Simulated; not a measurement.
## Is Pt(111) film of 2 layers a stable metal?

Question: is the lattice of Pt(111) film of 2 layers stable, and if so, what are its coupling constant and resistivity?

Calculated with an electronic-structure code; DFT LDA, scalar-relativistic, plane waves, PAW.

### Step 1. The structure

The cell holds 2 atoms: 2 Pt. Cell: a = 2.772 Å, b = 2.772 Å, c = 13.263 Å, α = 90.0°, β = 90.0°, γ = 120.0°. It derives from Pt. Vacuum lies along c.

### Step 2. Relaxing cell and atoms

Lattice constant and positions set the bands and the force constants, so the cell is relaxed first.

File input.yaml:

```yaml
crystal:
  lattice:
    - [2.77186, 0.0, 0.0]
    - [-1.38593, 2.4005, 0.0]
    - [0.0, 0.0, 13.26321]
  atoms:
    - { symbol: Pt, position: [0.0, 0.0, 0.41468082] }
    - { symbol: Pt, position: [0.33333333, 0.66666667, 0.58531918] }
  periodic: [true, true, false]
kpoints:
  mp_grid: { grid: [12, 12, 1] }
hamiltonian:
  xc: lda
scf:
  occupations: { method: gaussian, width: 0.1 }
output:
  forces: true
  stress: true
  eigenvalues: true
  write_density: true
  write_potential: true
  elf: true
  volumetric_format: npy
relax:
  adjacent_minimum: "off"
  f_tol: 0.005
  max_steps: 80
  cell: { stress_2d_tol: 0.02 }
```

Run with:

```bash
$ dft run input.yaml --threads 4 --pin off --max-ram 16384MiB --backend cpu --events-out ev --progress --plain --runs-dir out
```

Numbers of over 12 decimals in the logs are rounded to 6 here.

What it wrote:

```text
Warning: crystal.periodic: the lattice vector that does not repeat stood 0.000° off the slab's normal, 13.263 Å along it as the deck builds it. The run solves the slab on a vector along the normal, 28.326 Å long, with every atom where it was (on the deck's vector they left 11.00 Å outside them, and the widest stretch free of ions among them is 2.26 Å). A fractional position that the run reports is one of the run's ce [...]
crystal.periodic: the lattice vector that does not repeat stood 0.000° off the slab's normal, 13.263 Å along it as the deck builds it. The run solves the slab on a vector along the normal, 28.326 Å long, with every atom where it was (on the deck's vector they left 11.00 Å outside them, and the widest stretch free of ions among them is 2.26 Å). A fractional position that the run reports is one of the run's cell, which [...]
Engine: dft, aarch64-unknown-linux-gnu
Pseudopotentials: kind: paw
Pseudopotential: Pt, paw, valence charge 18, recommended cutoff 420 eV (normal), Pt.paw
Functional definition: SPW92
  exchange = slater_x
  correlation = pw_c
Crystal: 2 atoms, lattice volume = 188.480 Å³
Basis set: ecut = 420 eV, 3695 PW (Γ)
Bands: 22, of which v1, the nominal top of the filled ones, is band 18 counted from 1 (17 counted from 0)
Symmetry: 12 space group operations
Space group: P-3m1 (ITA 164), of the structure as read, at distance tolerance 5.7e-5 Å
k-points: 19 of 144
Non-local potential: Pt, projectors of the file, l = 0: 3, l = 1: 2, l = 2: 2, l = 3: 1
PAW form: soft (Blöchl's): semilocal exchange-correlation on the pseudo side does not see the compensation charge
PAW frozen core: Pt, regenerated for the run's functional, and the local potential with it (the file was generated under x = pbe(κ = 0.804, μ = 0.219515), c = pbe(β = 0.066725))
PAW one-centre angular grid: Pt, 590 points (default); XC on 64 Gauss nodes
Initial density: superposition of atomic densities (neutral atoms: chi_scale 0, normalization atom), corrected by the library's trained network
Initial wavefunctions: pseudopotential atomic-orbital guess
Functional: x = slater, c = lda
SCF iter   1: F=—  HF=-24488.222297 eV  |F-HF|=—  |Δ(HF+E_count)|=         —  Δρ=2.57e-3  dr2=3.33e-3  ethr=1.77e-3  ⟨swp⟩=12.6  Hψ=3424  notcnv=0
preconditioner: auto → LDOS  [metal: Δε(μ)=0.046 eV  Ē_g=7.193 eV  σ=0.100 eV  W_gap=0.25  n_scr=18 (ndim 8)  ℏωp=12.1 eV  f_vac=0.772  D(μ)=5.44/eV (n_scr^D=20)  β→1.0]
SCF iter   2: F=—  HF=-24488.224758 eV  |F-HF|=—  |Δ(HF+E_count)|=   2.46e-3  Δρ=8.51e-4  dr2=8.44e-4  ethr=9.25e-6  ⟨swp⟩=4.2  Hψ=1398  notcnv=0
SCF iter   3: F=—  HF=-24488.224536 eV  |F-HF|=—  |Δ(HF+E_count)|=   2.22e-4  Δρ=2.51e-4  dr2=3.35e-4  ethr=2.34e-6  ⟨swp⟩=3.9  Hψ=1077  notcnv=0
SCF iter   4: F=—  HF=-24488.224473 eV  |F-HF|=—  |Δ(HF+E_count)|=   6.30e-5  Δρ=9.46e-5  dr2=8.89e-6  ethr=9.30e-7  ⟨swp⟩=2.9  Hψ=755  notcnv=0
SCF iter   5: F=—  HF=-24488.224636 eV  |F-HF|=—  |Δ(HF+E_count)|=   1.63e-4  Δρ=1.49e-5  dr2=8.06e-7  ethr=2.47e-8  ⟨swp⟩=3.8  Hψ=1064  notcnv=0
SCF iter   6: F=-24488.224636 eV  HF=-24488.224636 eV  |F-HF|=2.22e-8  |Δ(HF+E_count)|=   2.36e-7  Δρ=4.45e-6  dr2=6.56e-8  ethr=2.78e-10  ⟨swp⟩=20.9  Hψ=5545  notcnv=0
SCF 1 converged in 6 iterations: F = -24488.224636 eV  dr2 = 6.56e-8
  greatest PAW one-centre occupation: 1.000 electrons in one spin orbital (limit 2), on the Pt atom at site 1 (counted from 0), in its partial waves of l = 0
relax step   1: F+E_penalty+E_count = -24488.22463627 eV  Δ(F+E_penalty+E_count) = +0.000e0 eV  max|allowed force component| = 1.492e-1 eV/Å  Δτ_max = 0.0000 Å  P = -14.044 N/m  Ω = 188.480 Å³  fix = [c, alpha, beta]  reactions: c +0.000 N/m  (6 SCF iters, dr2 threshold 1.00e-7 eV, accepted)
Crystal: 2 atoms, lattice volume = 170.537 Å³
Basis set: ecut = 420 eV, 3425 PW (Γ)
Initial density: handed on by an earlier stage of this run
Initial wavefunctions: those handed on with the density
iter 1 solved again at ethr=4.75e-5 eV; its pass at ethr=3.10e-3 eV (dr2=1.71e-2 eV) is discarded
SCF iter   1: F=—  HF=-24488.510823 eV  |F-HF|=—  |Δ(HF+E_count)|=         —  Δρ=4.27e-3  dr2=1.74e-2  ethr=4.75e-5  ⟨swp⟩=3.5  Hψ=4048  notcnv=0
preconditioner: auto → LDOS  [metal: Δε(μ)=0.027 eV  Ē_g=7.963 eV  σ=0.100 eV  W_gap=0.15  n_scr=18 (ndim 8)  ℏωp=12.7 eV  f_vac=0.774  D(μ)=3.95/eV (n_scr^D=18)  β→1.0]
SCF iter   2: F=—  HF=-24488.507588 eV  |F-HF|=—  |Δ(HF+E_count)|=   3.24e-3  Δρ=1.51e-3  dr2=4.98e-3  ethr=4.75e-5  ⟨swp⟩=3.2  Hψ=912  notcnv=0
SCF iter   3: F=—  HF=-24488.506859 eV  |F-HF|=—  |Δ(HF+E_count)|=   7.29e-4  Δρ=4.03e-4  dr2=7.07e-4  ethr=1.38e-5  ⟨swp⟩=3.5  Hψ=957  notcnv=0
SCF iter   4: F=—  HF=-24488.506756 eV  |F-HF|=—  |Δ(HF+E_count)|=   1.03e-4  Δρ=1.60e-4  dr2=6.92e-5  ethr=1.96e-6  ⟨swp⟩=3.6  Hψ=929  notcnv=0
SCF iter   5: F=—  HF=-24488.506893 eV  |F-HF|=—  |Δ(HF+E_count)|=   1.37e-4  Δρ=4.26e-5  dr2=1.43e-6  ethr=1.92e-7  ⟨swp⟩=3.2  Hψ=875  notcnv=0
SCF iter   6: F=-24488.506895 eV  HF=-24488.506895 eV  |F-HF|=1.97e-7  |Δ(HF+E_count)|=   1.66e-6  Δρ=8.35e-6  dr2=6.41e-8  ethr=5.56e-10  ⟨swp⟩=24.6  Hψ=5793  notcnv=0
SCF 2 converged in 6 iterations: F = -24488.506895 eV  dr2 = 6.41e-8
relax step   2: F+E_penalty+E_count = -24488.50689528 eV  Δ(F+E_penalty+E_count) = -2.823e-1 eV  max|allowed force component| = 7.213e-1 eV/Å  Δτ_max = 0.0002 Å  P = +2.146 N/m  Ω = 170.537 Å³  energy of the carried Pulay correction = +8.735e-4 eV  fix = [c, alpha, beta]  reactions: c +0.000 N/m  (6 SCF iters, dr2 threshold 2.00e-7 eV, accepted)
Crystal: 2 atoms, lattice volume = 170.471 Å³
iter 1 solved again at ethr=2.66e-5 eV; its pass at ethr=3.10e-3 eV (dr2=9.58e-3 eV) is discarded
SCF iter   1: F=—  HF=-24488.535824 eV  |F-HF|=—  |Δ(HF+E_count)|=         —  Δρ=4.20e-3  dr2=9.85e-3  ethr=2.66e-5  ⟨swp⟩=4.9  Hψ=3403  notcnv=0
preconditioner: auto → LDOS  [metal: Δε(μ)=0.042 eV  Ē_g=7.809 eV  σ=0.100 eV  W_gap=0.23  n_scr=18 (ndim 8)  ℏωp=12.7 eV  f_vac=0.771  D(μ)=4.15/eV (n_scr^D=18)  β→1.0]
SCF iter   2: F=—  HF=-24488.536891 eV  |F-HF|=—  |Δ(HF+E_count)|=   1.07e-3  Δρ=1.77e-3  dr2=1.72e-2  ethr=2.66e-5  ⟨swp⟩=3.0  Hψ=990  notcnv=0
SCF iter   3: F=—  HF=-24488.533488 eV  |F-HF|=—  |Δ(HF+E_count)|=   3.40e-3  Δρ=5.33e-4  dr2=1.00e-3  ethr=2.66e-5  ⟨swp⟩=3.4  Hψ=943  notcnv=0
SCF iter   4: F=—  HF=-24488.533370 eV  |F-HF|=—  |Δ(HF+E_count)|=   1.18e-4  Δρ=1.27e-4  dr2=2.58e-5  ethr=2.78e-6  ⟨swp⟩=3.2  Hψ=848  notcnv=0
SCF iter   5: F=—  HF=-24488.533517 eV  |F-HF|=—  |Δ(HF+E_count)|=   1.47e-4  Δρ=2.09e-5  dr2=4.80e-7  ethr=7.16e-8  ⟨swp⟩=3.6  Hψ=1008  notcnv=0
SCF iter   6: F=-24488.533518 eV  HF=-24488.533518 eV  |F-HF|=2.82e-8  |Δ(HF+E_count)|=   1.47e-6  Δρ=5.03e-6  dr2=3.26e-8  ethr=5.56e-10  ⟨swp⟩=24.1  Hψ=5564  notcnv=0
SCF 3 converged in 6 iterations: F = -24488.533518 eV  dr2 = 3.26e-8
relax step   3: F+E_penalty+E_count = -24488.53351846 eV  Δ(F+E_penalty+E_count) = -2.662e-2 eV  max|allowed force component| = 1.246e-1 eV/Å  Δτ_max = 0.0491 Å  P = +0.282 N/m  Ω = 170.471 Å³  energy of the carried Pulay correction = +8.768e-4 eV  fix = [c, alpha, beta]  reactions: c +0.000 N/m  (6 SCF iters, dr2 threshold 2.00e-7 eV, accepted)
[...]
relax step   4: F+E_penalty+E_count = -24488.53476041 eV  Δ(F+E_penalty+E_count) = -1.242e-3 eV  max|allowed force component| = 2.011e-2 eV/Å  Δτ_max = 0.0089 Å  P = -0.308 N/m  Ω = 171.159 Å³  energy of the carried Pulay correction = +8.417e-4 eV  fix = [c, alpha, beta]  reactions: c -0.000 N/m  (5 SCF iters, dr2 threshold 2.00e-7 eV, accepted)
[...]
relax step   5: F+E_penalty+E_count = -24488.53485667 eV  Δ(F+E_penalty+E_count) = -9.625e-5 eV  max|allowed force component| = 3.889e-3 eV/Å  Δτ_max = 0.0006 Å  P = -0.046 N/m  Ω = 170.973 Å³  energy of the carried Pulay correction = +8.512e-4 eV  fix = [c, alpha, beta]  reactions: c -0.000 N/m  (4 SCF iters, dr2 threshold 1.58e-7 eV, accepted)
[...]
relax step   6: F+E_penalty+E_count = -24488.53486040 eV  Δ(F+E_penalty+E_count) = -3.733e-6 eV  max|allowed force component| = 8.805e-5 eV/Å  Δτ_max = 0.0002 Å  P = +0.000 N/m  Ω = 170.943 Å³  energy of the carried Pulay correction = +8.527e-4 eV  fix = [c, alpha, beta]  reactions: c +0.000 N/m  (4 SCF iters, dr2 threshold 3.45e-9 eV, accepted)
Initial wavefunctions: pseudopotential atomic-orbital guess (no wavefunctions were taken with the density)
iter 1 solved again at ethr=9.25e-7 eV; its pass at ethr=3.10e-3 eV (dr2=3.33e-4 eV) is discarded
SCF iter   1: F=—  HF=-24488.533769 eV  |F-HF|=—  |Δ(HF+E_count)|=         —  Δρ=1.05e-4  dr2=2.72e-6  ethr=9.25e-7  ⟨swp⟩=6.1  Hψ=5420  notcnv=0
SCF iter   2: F=—  HF=-24488.533768 eV  |F-HF|=—  |Δ(HF+E_count)|=   1.32e-6  Δρ=2.22e-5  dr2=5.29e-7  ethr=7.56e-9  ⟨swp⟩=4.4  Hψ=1178  notcnv=0
SCF iter   3: F=—  HF=-24488.533767 eV  |F-HF|=—  |Δ(HF+E_count)|=   1.13e-7  Δρ=8.31e-6  dr2=1.63e-7  ethr=1.47e-9  ⟨swp⟩=3.4  Hψ=1020  notcnv=0
SCF iter   4: F=—  HF=-24488.533767 eV  |F-HF|=—  |Δ(HF+E_count)|=   3.29e-8  Δρ=2.90e-6  dr2=1.82e-8  ethr=4.52e-10  ⟨swp⟩=3.2  Hψ=879  notcnv=0
SCF iter   5: F=—  HF=-24488.533767 eV  |F-HF|=—  |Δ(HF+E_count)|=   2.83e-9  Δρ=5.30e-7  dr2=2.86e-10  ethr=5.06e-11  ⟨swp⟩=3.1  Hψ=882  notcnv=0
SCF iter   6: F=—  HF=-24488.533767 eV  |F-HF|=—  |Δ(HF+E_count)|=  9.46e-11  Δρ=1.12e-7  dr2=8.72e-12  ethr=1.00e-12  ⟨swp⟩=4.3  Hψ=1131  notcnv=0
SCF iter   7: F=-24488.533767 eV  HF=-24488.533767 eV  |F-HF|=9.09e-11  |Δ(HF+E_count)|=  7.28e-11  Δρ=1.97e-8  dr2=3.98e-13  ethr=1.00e-12  ⟨swp⟩=15.2  Hψ=3355  notcnv=0
SCF 7 converged in 7 iterations: F = -24488.533767 eV  dr2 = 3.98e-13
relax step   7: F+E_penalty+E_count = -24488.53376746 eV  Δ(F+E_penalty+E_count) = +1.093e-3 eV  max|allowed force component| = 2.366e-4 eV/Å  Δτ_max = 0.0000 Å  P = +0.011 N/m  Ω = 170.943 Å³  fix = [c, alpha, beta]  reactions: c +0.000 N/m  stress off target by 1.09e-2 N/m on what of the cell is left free  SCF on the basis re-selected at this cell (its energy is not comparable with the rows above)  (7 SCF iters)
basis re-selected at this cell: Δ(F+E_penalty+E_count) = +1.093e-3 eV, ΔP = +0.011 N/m vs the last step (what re-selecting the basis moved, of the pressure what is left beyond the Pulay correction that the steps carried, after the strain that the cell walked since its last selection, with what the two solves' SCF thresholds leave and, on support functions, any second-order correction that the steps lacked; it is no measure of the basis error at this ecutwfc). The dense FFT grid was sized anew with the basis: this SCF ran on 18×18×192 points, the steps before it on 20×20×192, so part of this shift can come from that change (see relax.cell in the input reference). [rest of the remark cut]
WARN: The output density's exchange-correlation potential varies sharply where the density is thin. Do not read a vacuum level from v_tot or v_xc, or from such a field of the output density. On a cell that repeats whose density bears no net charge and no dipole along the vacuum's axis use v_es (v_loc + v_h of the components); under efield.dipole_correction with no amplitude use v_es + v_field, which holds any externa [...]
SCF converged after 7 iterations
Free energy (F): -24488.533767 eV
Harris-Foulkes:  -24488.533767 eV  (|F-HF|=9.09e-11)
Internal energy: -24488.513210 eV  (E = F + TS)
E sigma→0 (E₀):  -24488.523489 eV
Entropy (-TS):   -0.020558 eV (-10.279 meV/atom)
Fermi energy:    -5.923210 eV
--- Per-component energies (eV) ---
  E_band       = -1302.863560
  E_kinetic    = 1277.958324
  E_local      = -112750.103992  (includes V_loc(G=0)·N_el)
  E_nonlocal   = 414.648371
  E_hartree    = 55475.009883
  E_xc         = -519.944753
  E_vxc        = -604.373853  (∫ρ·V_xc dr)
  E_paw        = -18355.968616  (= ΣΔE_a)
  E_vpaw       = -591.012603  (= ΣTr[D̂ρ^β])
  E_aug_tail   = 0.000351  (compensation charges beyond the density's cutoff)
  E_ewald      = 49968.959484
  E_core_change = 0.927739  (= ΣΔE_core)
  E_smearing   = -0.020558  (= −TS)
  E_closure    = -0.000000  (closes the sum)
  Σ components = -24488.533767   (vs F -24488.533767, Δ=0.00e0)
--- Forces (eV/Å), atoms counted from 1 ---
  atom   1  Pt     0.00000000     0.00000000    -0.00023655
  atom   2  Pt     0.00000000    -0.00000000     0.00023655
  max |Σ_I F_I| component: 4.63e-18 eV/Å
--- 2D stress c σ (N/m, compression-positive) ---
        0.010881       0.000000       0.000000
        0.000000       0.010881      -0.000000
        0.000000      -0.000000       0.000000
  P = ½ c Tr σ = 0.0109 N/m
--- Band table (eV; the first three rows and the last of 19) ---
  k-point 0: bands = [... 14 lower, -9.3238, -7.7938, -6.7783, -6.7783, -5.9036, -5.9036, -5.4883, -0.3667]
  k-point 1: bands = [... 14 lower, -9.1045, -8.0557, -6.9639, -6.8782, -6.5297, -5.9091, -4.2958, -0.1878]
  k-point 2: bands = [... 14 lower, -8.6280, -8.4850, -7.7481, -7.1004, -6.1304, -5.9465, -2.8545, 0.3398]
  k-point 18: bands = [... 14 lower, -9.2950, -7.7300, -6.4799, -6.4799, 0.3320, 0.3320, 2.0763, 3.0949]
--- Relaxed structure (6 steps of the walk, 6 accepted, 1 SCFs on fresh bases) ---
  F+E_penalty+E_count = -24488.53376746 eV   max|allowed force component| = 2.366e-4 eV/Å   (the final SCF, on the basis selected at the relaxed cell)
  cell:  # Å, volume = 170.9427 Å³
    - [2.639758, 0.0, 0]
    - [-1.319879, 2.286097, 0]
    - [0, 0, 28.326425]
  atoms:
    - { symbol: Pt, position: [3.2381505022763835e-17, -2.3129646415289146e-17, 0.192781] }
    - { symbol: Pt, position: [0.333333, 0.666667, 0.275446] }
```

It took 11 s on 4 threads of Arm Neoverse V1, shared host; peak memory 0.47 GiB.

Relaxation path:

```csv
step,energy less that of the first step (eV),largest force component (eV/Å),volume (Å³)
1,0.0000,0.1492,188.48
2,-0.2823,0.7213,170.54
3,-0.3089,0.1246,170.47
4,-0.3101,0.0201,171.16
5,-0.3102,0.0039,170.97
6,-0.3102,0.0001,170.94
7*,-0.3091,0.0002,170.94
```

Relaxation steps marked * repeat the geometry before them on a plane-wave basis chosen anew for their cell, so energy and pressure can jump there.

Forces are held to the 12 operations that the run works with; a distortion that breaks them can't arise in this run.

```csv
cell as run,before,after,change
a (Å),2.772,2.640,-4.8 %
b (Å),2.772,2.640,-4.8 %
```

The atoms that moved most (Å, along periodic axes as changes of fractional coordinates times the final cell, across vacuum about the mean position):

```csv
atom,dx,dy,dz,length
Pt1,0.000,0.000,-0.039,0.039
Pt2,0.000,0.000,0.039,0.039
```

The relaxed structure:

```xyz
2
Lattice="2.6398 0.0000 0.0000 -1.3199 2.2861 0.0000 0.0000 0.0000 28.3264" Properties=species:S:1:pos:R:3
Pt    0.0000    0.0000    5.4608
Pt    0.0000    1.5241    7.8024
```

Numbers from this step:

```
metallic on mesh  : yes
gap on the k-mesh : 0 eV
```

Electrostatic potential energy in the ca plane at fractional y = 0.667, with atoms of Pt within 0.2 Å of it. With pseudopotentials it is smooth inside the atoms' cores, unlike the true potential.

Ten even steps from '0' (-61 eV) to '9' (0 eV), each cell a mean:
```
99999999999997435899888899999999999999999999
99999999999997435899888899999999999999999999
99999999999998656898645799999999999999999999
99999999999999888986100389999999999999999999
99999999999999989984000169999999999999999999
99999999999999989984000169999999999999999999
99999999999999888986100379999999999999999999
99999999999998657898534789999999999999999999
```
Columns run along c (16.0 Å, from fractional 0.00 to 0.56 of the cell; values clipped at the 3rd and 97th percentile), rows up along a (2.6 Å). Atoms in or near the plane, at fractional coordinates: Pt at (0.28, 0.33).

Valence density in the ca plane at fractional y = 0.667, with atoms of Pt within 0.2 Å of it. It is the smooth field of the valence electrons, not physical close to the nuclei.

Ten steps, logarithmic in the rise over the least value, from '0' (0 e/Å³) to '9' (11 e/Å³), each cell a mean:
```
00000000000124665422343321000000000000000000
00000000000124665322343321000000000000000000
00000000000123554323566421000000000000000000
00000000000113343335788631000000000000000000
00000000000012332236899842000000000000000000
00000000000012333236899842000000000000000000
00000000000113343335798641000000000000000000
00000000000123554333566421000000000000000000
```
Columns run along c (16.0 Å, from fractional 0.00 to 0.56 of the cell), rows up along a (2.6 Å). Atoms in or near the plane, at fractional coordinates: Pt at (0.28, 0.33).

ELF in the ca plane at fractional y = 0.667, with atoms of Pt within 0.2 Å of it. It is the smooth field of the valence electrons, not physical close to the nuclei.

Ten even steps from '0' (0.00) to '9' (0.68), each cell a mean:
```
00000000001345665433344432100000000000000000
00000000001345665433344432100000000000000000
00000000001234554333555543100000000000000000
00000000001234443335898743210000000000000000
00000000001233443336999853210000000000000000
00000000001233443336999853210000000000000000
00000000001234443335899743210000000000000000
00000000001234554334566543100000000000000000
```
Columns run along c (16.0 Å, from fractional 0.00 to 0.56 of the cell), rows up along a (2.6 Å). Atoms in or near the plane, at fractional coordinates: Pt at (0.28, 0.33).

The relaxation ends with a largest force component of 2.4e-4 eV/Å.

### Step 3. Tight relaxation

Residual forces and stress shift phonon frequencies, so the cell is relaxed again, with tight thresholds and the mesh and smearing of this input.

File input.yaml:

```yaml
crystal:
  lattice:
    - [2.6397576418, 0.0, 0.0]
    - [-1.3198788209, 2.2860971776, 0.0]
    - [0.0, 0.0, 28.3264248055]
  atoms:
    - { symbol: Pt, position: [0.0, 0.0, 0.192781249] }
    - { symbol: Pt, position: [0.3333333333, 0.6666666667, 0.2754462132] }
  periodic: [true, true, false]
kpoints:
  mp_grid: { grid: [12, 12, 1] }
hamiltonian:
  xc: lda
scf:
  occupations: { method: methfessel_paxton, width: 0.2 }
output:
  forces: true
  stress: true
  eigenvalues: true
relax:
  adjacent_minimum: "off"
  f_tol: 0.001
  max_steps: 60
  cell: { stress_2d_tol: 0.002 }
```

What it wrote:

```text
[the first part of the log is left out]
  E_xc         = -519.949073
  E_vxc        = -604.379508  (∫ρ·V_xc dr)
  E_paw        = -18355.975362  (= ΣΔE_a)
  E_vpaw       = -591.022558  (= ΣTr[D̂ρ^β])
  E_aug_tail   = 0.000351  (compensation charges beyond the density's cutoff)
  E_ewald      = 49969.667760
  E_core_change = 0.927739  (= ΣΔE_core)
  E_smearing   = -0.004954  (= −TS)
  E_closure    = 0.000000  (closes the sum)
  Σ components = -24488.525623   (vs F -24488.525623, Δ=0.00e0)
[...]
--- 2D stress c σ (N/m, compression-positive) ---
        0.000959       0.000000      -0.000000
        0.000000       0.000959      -0.000000
       -0.000000      -0.000000       0.000000
  P = ½ c Tr σ = 0.0010 N/m
--- Band table (eV; the first three rows and the last of 19) ---
[...]
--- Relaxed structure (3 steps of the walk, 2 accepted, 1 SCFs on fresh bases) ---
[...]
cell:  # Å, volume = 170.9462 Å³
    - [2.639785, 0.0, 0]
    - [-1.319892, 2.286121, 0]
    - [0, 0, 28.3264248055]
  atoms:
    - { symbol: Pt, position: [9.257137392507643e-18, -5.08852219630634e-17, 0.192788] }
    - { symbol: Pt, position: [0.333333, 0.666667, 0.275440] }
```

Elapsed: 6.3 s, on 4 threads; peak memory 0.44 GiB; 23 s of CPU time.

Little changed from the start: no atom moved by 0.005 Å and no cell edge by 0.1 %.

(Part 1 of 3 ends here.)

[Logs are printed without paths, hosts, clocks, repeated set-up lines and the standing remarks that a program may print on its own settings, such as how far it seeks lower states.]

[Hosts, paths, dates, database ids (printed as entryN), source tags and the programs' standing remarks are cut or masked in the printed files.]
